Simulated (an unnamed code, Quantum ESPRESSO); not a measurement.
# 1T-SnSTe, 1 layer in a field-effect set-up, part 3 of 7

How rigid are the bands of 1T-SnSTe, 1 layer under field-effect doping?

Quantum ESPRESSO 7.5; plane-wave DFT, PBE, GBRV ultrasoft pseudopotentials; geometry by the unnamed code with PAW datasets.

So far. Step 3 (Ground state: neutral sheet, no gate): By band count these two levels touch or overlap: there is no gap, and they are no band edges. Step 3 (Ground state: neutral sheet, no gate): The run needed 15 iterations to bring the estimated error under 1e-07 Ry.

## Step 6: Bands along a path: neutral sheet, no gate

A bands run reads the converged density and follows the path given under K_POINTS.

g0.bands.in

```
&control
  prefix = 'g0.bands'
  outdir = './out'
  pseudo_dir = './pseudo'
  calculation = 'bands'
  tefield = .true.
  dipfield = .true.
/
&system
  ibrav = 0
  nat = 3
  ntyp = 3
  ecutwfc = 40
  ecutrho = 200
  occupations = 'smearing'
  smearing = 'fd'
  degauss = 0.004
  edir = 3
  emaxpos = 0.225408
  eopreg = 0.01
  eamp = 0.0
  nbnd = 19
/
&electrons
  conv_thr = 1e-07
  mixing_beta = 0.4
  electron_maxstep = 120
  mixing_mode = 'local-TF'
/
ATOMIC_SPECIES
  Te  127.6000  te_pbe_v1.uspp.F.UPF
  Sn  118.7100  sn_pbe_v1.4.uspp.F.UPF
  S   32.0600  s_pbe_v1.4.uspp.F.UPF
CELL_PARAMETERS angstrom
  3.89644079418084 0.00000000000000 0.00000000000000
  -1.94822039709042 3.37441671210262 0.00000000000000
  0.00000000000000 0.00000000000000 24.43052284750000
ATOMIC_POSITIONS crystal
  Te  0.666666666667 0.333333333333 0.433313030586
  Sn  -0.000000000000 -0.000000000000 0.510818824891
  S   0.333333333333 0.666666666667 0.569000660523
K_POINTS crystal_b
4
  0.0000000000 0.0000000000 0.0000000000 14
  0.5000000000 0.0000000000 0.0000000000 14
  0.3333333333 0.3333333333 0.0000000000 14
  0.0000000000 0.0000000000 0.0000000000 1
```

Run with:

```console
cp -r out/g0.save out/g0.bands.save
cp out/g0.xml out/g0.bands.xml
OMP_NUM_THREADS=1 mpirun -n 4 pw.x -nk 4 -in g0.bands.in > g0.bands.out
```

The program printed:

```text
[banner, memory and clock lines left out]
Program PWSCF v.7.5 starts

          URL

     Presently no symmetry can be used with electric field

     Atomic positions and unit cell read from directory:
     ./out/g0.bands.save/

     G-vector sticks info

     bravais-lattice index     =            0
     lattice parameter (alat)  =       7.3632  a.u.
     unit-cell volume          =    2167.6849 (a.u.)^3
     number of atoms/cell      =            3
     number of atomic types    =            3
     number of electrons       =        26.00
     number of Kohn-Sham states=           19
     kinetic-energy cutoff     =      40.0000  Ry
     charge density cutoff     =     200.0000  Ry
     Exchange-correlation=  SLA  PW   PBX  PBC
                           (   1   4   3   4   0   0   0)

     celldm(1)=   7.363206  celldm(2)=   0.000000  celldm(3)=   0.000000
     celldm(4)=   0.000000  celldm(5)=   0.000000  celldm(6)=   0.000000

     crystal axes: (cart. coord. in units of alat)
               a(1) = (   1.000000   0.000000   0.000000 )
               a(2) = (  -0.500000   0.866025   0.000000 )
               a(3) = (   0.000000   0.000000   6.269959 )

     reciprocal axes: (cart. coord. in units 2 pi/alat)
               b(1) = (  1.000000  0.577350 -0.000000 )
               b(2) = (  0.000000  1.154701  0.000000 )
               b(3) = (  0.000000 -0.000000  0.159491 )

     PseudoPot. # 1 for Te read from file:
     ./pseudo/te_pbe_v1.uspp.F.UPF
     Pseudo is Ultrasoft + core correction, Zval =  6.0
     Generated by new atomic code, or converted to UPF format
     Using radial grid of  891 points,  5 beta functions with:
                l(1) =   0
                l(2) =   0
                l(3) =   1
                l(4) =   1
                l(5) =   2
     Q(r) pseudized with  6 coefficients,  rinner =    1.800   1.800   1.800
                                                       1.800   1.800

     PseudoPot. # 2 for Sn read from file:
     ./pseudo/sn_pbe_v1.4.uspp.F.UPF
     Pseudo is Ultrasoft + core correction, Zval = 14.0
     Generated by new atomic code, or converted to UPF format
     Using radial grid of  891 points,  6 beta functions with:
                l(1) =   0
                l(2) =   0
                l(3) =   1
                l(4) =   1
                l(5) =   2
                l(6) =   2
     Q(r) pseudized with  8 coefficients,  rinner =    1.350   1.350   1.350
                                                       1.350   1.350

     PseudoPot. # 3 for S  read from file:
     ./pseudo/s_pbe_v1.4.uspp.F.UPF
     Pseudo is Ultrasoft + core correction, Zval =  6.0
     Generated by new atomic code, or converted to UPF format
     Using radial grid of  907 points,  6 beta functions with:
                l(1) =   0
                l(2) =   0
                l(3) =   1
                l(4) =   1
                l(5) =   2
                l(6) =   2
     Q(r) pseudized with  8 coefficients,  rinner =    1.300   1.300   1.300
                                                       1.300   1.300

     atomic species   valence    mass     pseudopotential
     Te                6.00   127.60000     Te( 1.00)
     Sn               14.00   118.71000     Sn( 1.00)
     S                 6.00    32.06000     S ( 1.00)

     No symmetry found

   Cartesian axes

     site n.     atom                  positions (alat units)
         1        Te     tau(   1) = (   0.5000000   0.2886751   2.7168548  )
         2        Sn     tau(   2) = (   0.0000000   0.0000000   3.2028129  )
         3        S      tau(   3) = (  -0.0000000   0.5773503   3.5676106  )

     number of k points=    43  Fermi-Dirac smearing, width (Ry)=  0.0040
                       cart. coord. in units 2pi/alat
        k(    1) = (   0.0000000   0.0000000   0.0000000), wk =   0.0465116
        k(    2) = (   0.0357143   0.0206197   0.0000000), wk =   0.0465116
        k(    3) = (   0.0714286   0.0412393   0.0000000), wk =   0.0465116
        k(    4) = (   0.1071429   0.0618590   0.0000000), wk =   0.0465116
        k(    5) = (   0.1428571   0.0824786   0.0000000), wk =   0.0465116
        k(    6) = (   0.1785714   0.1030983   0.0000000), wk =   0.0465116
        k(    7) = (   0.2142857   0.1237179   0.0000000), wk =   0.0465116
        k(    8) = (   0.2500000   0.1443376   0.0000000), wk =   0.0465116
        k(    9) = (   0.2857143   0.1649572   0.0000000), wk =   0.0465116
        k(   10) = (   0.3214286   0.1855769   0.0000000), wk =   0.0465116
        k(   11) = (   0.3571429   0.2061965   0.0000000), wk =   0.0465116
        k(   12) = (   0.3928571   0.2268162   0.0000000), wk =   0.0465116
        k(   13) = (   0.4285714   0.2474358   0.0000000), wk =   0.0465116
        k(   14) = (   0.4642857   0.2680555   0.0000000), wk =   0.0465116
        k(   15) = (   0.5000000   0.2886751   0.0000000), wk =   0.0465116
        k(   16) = (   0.4880952   0.3092948   0.0000000), wk =   0.0465116
        k(   17) = (   0.4761905   0.3299144   0.0000000), wk =   0.0465116
        k(   18) = (   0.4642857   0.3505341   0.0000000), wk =   0.0465116
        k(   19) = (   0.4523810   0.3711537   0.0000000), wk =   0.0465116
        k(   20) = (   0.4404762   0.3917734   0.0000000), wk =   0.0465116
        k(   21) = (   0.4285714   0.4123930   0.0000000), wk =   0.0465116
        k(   22) = (   0.4166667   0.4330127   0.0000000), wk =   0.0465116
        k(   23) = (   0.4047619   0.4536324   0.0000000), wk =   0.0465116
        k(   24) = (   0.3928571   0.4742520   0.0000000), wk =   0.0465116
        k(   25) = (   0.3809524   0.4948717   0.0000000), wk =   0.0465116
        k(   26) = (   0.3690476   0.5154913   0.0000000), wk =   0.0465116
        k(   27) = (   0.3571429   0.5361110   0.0000000), wk =   0.0465116
        k(   28) = (   0.3452381   0.5567306   0.0000000), wk =   0.0465116
        k(   29) = (   0.3333333   0.5773503   0.0000000), wk =   0.0465116
        k(   30) = (   0.3095238   0.5361110   0.0000000), wk =   0.0465116
        k(   31) = (   0.2857143   0.4948717   0.0000000), wk =   0.0465116
        k(   32) = (   0.2619048   0.4536324   0.0000000), wk =   0.0465116
        k(   33) = (   0.2380952   0.4123930   0.0000000), wk =   0.0465116
        k(   34) = (   0.2142857   0.3711537   0.0000000), wk =   0.0465116
        k(   35) = (   0.1904762   0.3299144   0.0000000), wk =   0.0465116
        k(   36) = (   0.1666667   0.2886751   0.0000000), wk =   0.0465116
        k(   37) = (   0.1428571   0.2474358   0.0000000), wk =   0.0465116
        k(   38) = (   0.1190476   0.2061965   0.0000000), wk =   0.0465116
[...]
k = 0.3571 0.2062 0.0000 (  9275 PWs)   bands (ev):

   -24.0643 -24.0193 -24.0148 -23.9889 -23.9880 -14.9313 -13.0435  -9.2365
    -6.6575  -5.1657  -5.0683  -3.6925  -2.7708  -2.0529   1.0336   2.0062
     2.4162   2.7292   3.9156

          k = 0.3929 0.2268 0.0000 (  9241 PWs)   bands (ev):

   -24.0673 -24.0189 -24.0160 -23.9867 -23.9857 -14.8153 -12.9362  -9.4313
    -6.8455  -5.1985  -5.1460  -3.6775  -2.8297  -2.2305   1.0308   1.9287
     2.4295   2.5892   4.1885

          k = 0.4286 0.2474 0.0000 (  9236 PWs)   bands (ev):

   -24.0695 -24.0186 -24.0169 -23.9849 -23.9841 -14.7224 -12.8504  -9.5906
    -6.9935  -5.2031  -5.1934  -3.6778  -2.8729  -2.3621   1.0176   1.8859
     2.4334   2.4612   4.5018

          k = 0.4643 0.2681 0.0000 (  9234 PWs)   bands (ev):

   -24.0709 -24.0185 -24.0175 -23.9837 -23.9830 -14.6619 -12.7946  -9.6952
    -7.0881  -5.2379  -5.1767  -3.6857  -2.8992  -2.4415   1.0045   1.8724
     2.3671   2.4335   4.8446

          k = 0.5000 0.2887 0.0000 (  9236 PWs)   bands (ev):

   -24.0714 -24.0185 -24.0177 -23.9833 -23.9827 -14.6409 -12.7751  -9.7317
    -7.1207  -5.2496  -5.1686  -3.6901  -2.9081  -2.4679   0.9992   1.8715
     2.3314   2.4332   5.1281

          k = 0.4881 0.3093 0.0000 (  9226 PWs)   bands (ev):

   -24.0712 -24.0186 -24.0175 -23.9834 -23.9827 -14.6391 -12.7724  -9.7326
    -7.1162  -5.2822  -5.1603  -3.6882  -2.9523  -2.4274   1.0303   1.8775
     2.3391   2.4231   5.1338

          k = 0.4762 0.3299 0.0000 (  9226 PWs)   bands (ev):

   -24.0706 -24.0192 -24.0172 -23.9837 -23.9828 -14.6340 -12.7644  -9.7355
    -7.1025  -5.3598  -5.1528  -3.6830  -3.0589  -2.3312   1.1195   1.8938
     2.3299   2.4306   5.1501

          k = 0.4643 0.3505 0.0000 (  9232 PWs)   bands (ev):

   -24.0697 -24.0200 -24.0165 -23.9843 -23.9829 -14.6256 -12.7513  -9.7405
    -7.0799  -5.4661  -5.1556  -3.6757  -3.1953  -2.2105   1.2552   1.9149
     2.2688   2.5058   5.1749

          k = 0.4524 0.3712 0.0000 (  9232 PWs)   bands (ev):

   -24.0684 -24.0212 -24.0157 -23.9851 -23.9830 -14.6142 -12.7335  -9.7479
    -7.0485  -5.5915  -5.1702  -3.6692  -3.3420  -2.0814   1.4220   1.9301
     2.1932   2.6352   5.2060

          k = 0.4405 0.3918 0.0000 (  9220 PWs)   bands (ev):

   -24.0668 -24.0227 -24.0146 -23.9860 -23.9832 -14.6002 -12.7114  -9.7582
    -7.0086  -5.7267  -5.1990  -3.6712  -3.4790  -1.9548   1.6042   1.9196
     2.1377   2.8168   5.2410

          k = 0.4286 0.4124 0.0000 (  9222 PWs)   bands (ev):

   -24.0649 -24.0244 -24.0134 -23.9871 -23.9835 -14.5841 -12.6859  -9.7717
    -6.9606  -5.8630  -5.2452  -3.7118  -3.5656  -1.8395   1.7816   1.8753
     2.1279   3.0488   5.2767

          k = 0.4167 0.4330 0.0000 (  9228 PWs)   bands (ev):

   -24.0628 -24.0263 -24.0119 -23.9884 -23.9838 -14.5664 -12.6577  -9.7884
    -6.9054  -5.9928  -5.3124  -3.8005  -3.5837  -1.7421   1.7838   1.9747
     2.1566   3.3239   5.3082

          k = 0.4048 0.4536 0.0000 (  9228 PWs)   bands (ev):

   -24.0606 -24.0284 -24.0102 -23.9898 -23.9841 -14.5479 -12.6279  -9.8083
    -6.8442  -6.1094  -5.4019  -3.8848  -3.5802  -1.6669   1.7169   2.0949
     2.2400   3.6305   5.3268

          k = 0.3929 0.4743 0.0000 (  9212 PWs)   bands (ev):

   -24.0584 -24.0306 -24.0084 -23.9912 -23.9844 -14.5294 -12.5980  -9.8307
    -6.7794  -6.2064  -5.5118  -3.9460  -3.5735  -1.6149   1.6618   2.1472
     2.3816   3.9542   5.3214

          k = 0.3810 0.4949 0.0000 (  9214 PWs)   bands (ev):

   -24.0561 -24.0329 -24.0065 -23.9927 -23.9847 -14.5118 -12.5695  -9.8544
    -6.7160  -6.2767  -5.6365  -3.9830  -3.5678  -1.5844   1.6232   2.1772
     2.5218   4.2780   5.2949

          k = 0.3690 0.5155 0.0000 (  9214 PWs)   bands (ev):

   -24.0540 -24.0350 -24.0045 -23.9943 -23.9851 -14.4962 -12.5442  -9.8776
    -6.6629  -6.3103  -5.7687  -4.0004  -3.5650  -1.5708   1.6006   2.1982
     2.6352   4.5798   5.2636

          k = 0.3571 0.5361 0.0000 (  9224 PWs)   bands (ev):

   -24.0522 -24.0369 -24.0026 -23.9959 -23.9854 -14.4836 -12.5238  -9.8978
    -6.6309  -6.2976  -5.8997  -4.0044  -3.5652  -1.5684   1.5908   2.2120
     2.7124   4.8327   5.2246

          k = 0.3452 0.5567 0.0000 (  9206 PWs)   bands (ev):

   -24.0509 -24.0382 -24.0008 -23.9974 -23.9856 -14.4752 -12.5104  -9.9120
    -6.6193  -6.2442  -6.0190  -4.0018  -3.5674  -1.5709   1.5891   2.2192
     2.7534   5.0144   5.1773

          k = 0.3333 0.5774 0.0000 (  9174 PWs)   bands (ev):

   -24.0504 -24.0387 -23.9996 -23.9985 -23.9857 -14.4721 -12.5056  -9.9174
    -6.6172  -6.1946  -6.0893  -3.9996  -3.5689  -1.5727   1.5899   2.2210
     2.7650   5.1020   5.1369

          k = 0.3095 0.5361 0.0000 (  9216 PWs)   bands (ev):

   -24.0518 -24.0371 -24.0020 -23.9967 -23.9852 -14.4863 -12.5267  -9.8912
    -6.6266  -6.2887  -5.9097  -4.0178  -3.5561  -1.5592   1.5776   2.2194
     2.7366   4.9568   5.0836

          k = 0.2857 0.4949 0.0000 (  9229 PWs)   bands (ev):

   -24.0543 -24.0342 -24.0045 -23.9961 -23.9841 -14.5330 -12.5907  -9.8057
    -6.6584  -6.2853  -5.6563  -4.0730  -3.5137  -1.5124   1.5335   2.2199
     2.6835   4.6846   4.9038

          k = 0.2619 0.4536 0.0000 (  9241 PWs)   bands (ev):

   -24.0561 -24.0313 -24.0065 -23.9966 -23.9831 -14.6148 -12.6921  -9.6618
    -6.6597  -6.1961  -5.3882  -4.1304  -3.4568  -1.4358   1.4795   2.1982
     2.6328   4.3946   4.6994

          k = 0.2381 0.4124 0.0000 (  9263 PWs)   bands (ev):

   -24.0570 -24.0288 -24.0079 -23.9977 -23.9829 -14.7290 -12.8207  -9.4712
    -6.5837  -6.0807  -5.1228  -4.1412  -3.4031  -1.3415   1.4504   2.1160
     2.5950   4.1456   4.4832

          k = 0.2143 0.3712 0.0000 (  9265 PWs)   bands (ev):

   -24.0566 -24.0269 -24.0086 -23.9989 -23.9840 -14.8683 -12.9658  -9.2521
    -6.4210  -5.9662  -4.8735  -4.0759  -3.3538  -1.2424   1.4637   1.9666
     2.5639   3.9251   4.2159

          k = 0.1905 0.3299 0.0000 (  9285 PWs)   bands (ev):

   -24.0551 -24.0259 -24.0087 -24.0000 -23.9863 -15.0223 -13.1187  -9.0251
    -6.1863  -5.8442  -4.6411  -3.9550  -3.2851  -1.1490   1.5098   1.7731
     2.5325   3.7041   3.9450

          k = 0.1667 0.2887 0.0000 (  9289 PWs)   bands (ev):

   -24.0527 -24.0257 -24.0082 -24.0010 -23.9894 -15.1806 -13.2718  -8.8125
    -5.9314  -5.6545  -4.4179  -3.8486  -3.1494  -1.0693   1.5129   1.6075
     2.5033   3.4666   3.7238

          k = 0.1429 0.2474 0.0000 (  9297 PWs)   bands (ev):

   -24.0497 -24.0264 -24.0072 -24.0019 -23.9930 -15.3337 -13.4184  -8.6345
    -5.7073  -5.3381  -4.2087  -3.7883  -2.9303  -1.0126   1.3273   1.6006
     2.4707   3.2193   3.5654

          k = 0.1190 0.2062 0.0000 (  9299 PWs)   bands (ev):

   -24.0465 -24.0280 -24.0058 -24.0030 -23.9962 -15.4739 -13.5526  -8.5038
    -5.4616  -4.9637  -4.0641  -3.6872  -2.6731  -0.9960   1.1528   1.5625
     2.3872   3.0023   3.4235

          k = 0.0952 0.1650 0.0000 (  9291 PWs)   bands (ev):

   -24.0434 -24.0301 -24.0053 -24.0036 -23.9981 -15.5953 -13.6693  -8.4207
    -5.1614  -4.6187  -4.0380  -3.4303  -2.4293  -1.0486   1.0481   1.4833
     2.1951   2.8307   3.2626

          k = 0.0714 0.1237 0.0000 (  9289 PWs)   bands (ev):

   -24.0406 -24.0325 -24.0073 -24.0021 -23.9989 -15.6935 -13.7642  -8.3754
    -4.8192  -4.3613  -4.0650  -3.0425  -2.2321  -1.1950   1.0353   1.3846
     1.9138   2.6605   3.1100

          k = 0.0476 0.0825 0.0000 (  9301 PWs)   bands (ev):

   -24.0385 -24.0346 -24.0091 -24.0006 -23.9992 -15.7657 -13.8343  -8.3545
    -4.4750  -4.2003  -4.0981  -2.5953  -2.0953  -1.4179   1.0237   1.3195
     1.6339   2.4899   2.9964

          k = 0.0238 0.0412 0.0000 (  9331 PWs)   bands (ev):

   -24.0371 -24.0361 -24.0102 -23.9997 -23.9993 -15.8097 -13.8772  -8.3467
    -4.1983  -4.1266  -4.1102  -2.1940  -2.0190  -1.6467   0.8421   1.3830
     1.4753   2.3631   2.9264

          k = 0.0000 0.0000 0.0000 (  9351 PWs)   bands (ev):

   -24.0367 -24.0367 -24.0106 -23.9993 -23.9993 -15.8245 -13.8917  -8.3449
    -4.1326  -4.0865  -4.0865  -1.9961  -1.9961  -1.7733   0.7235   1.4323
     1.4323   2.3153   2.9022

     XML data file, pseudopotentials, collected wavefunctions

[key lines of the parts left out:]
Dipole field         -0.0006 Ry au,
```

Hardware: 4 MPI ranks of Arm Neoverse V1, shared host.

This step gave:

- valence top, on the run's zero: -1.996 eV
- conduction bottom, on the run's zero: -2.468 eV

Band numbers count within the set of bands kept for display. Electronic bands along the path, in eV, zero at the Fermi level; # counts the bands kept:

| point | #3 | #4 | #5 | #6 | #7 | #8 | #9 | #10 |
| --- | --- | --- | --- | --- | --- | --- | --- | --- |
| Γ | -1.86 | -1.86 | 0.23 | 0.23 | 0.45 | 2.95 | 3.66 | 3.66 |
| halfway | -2.51 | -2.40 | -1.58 | -0.29 | 0.84 | 3.12 | 4.47 | 4.50 |
| M | -3.02 | -2.94 | -1.46 | -0.68 | -0.24 | 3.23 | 4.10 | 4.56 |
| halfway | -3.77 | -3.09 | -1.57 | -1.36 | 0.48 | 4.01 | 4.20 | 4.38 |
| K | -3.97 | -3.86 | -1.77 | -1.34 | 0.65 | 3.82 | 4.45 | 4.99 |
| halfway | -3.43 | -2.19 | -1.62 | -0.92 | 1.16 | 3.74 | 3.83 | 4.73 |
| Γ | -1.86 | -1.86 | 0.23 | 0.23 | 0.45 | 2.95 | 3.66 | 3.66 |

By band count these two levels touch or overlap: there is no gap, and they are no band edges.

(Continued in part 4 of 7.)

[Logs are printed without paths, hosts, clocks, repeated set-up lines and the standing remarks that a program may print on its own settings, such as how far it seeks lower states.]

[Hosts, paths, dates, database ids (printed as entryN), source tags and the programs' standing remarks are cut or masked in the printed files.]

[Maps of the electrostatic potential energy from the unnamed code leave out the sawtooth potential of an applied field or a dipole correction, so their vacuum need not be flat; planar profiles and work functions include it.]
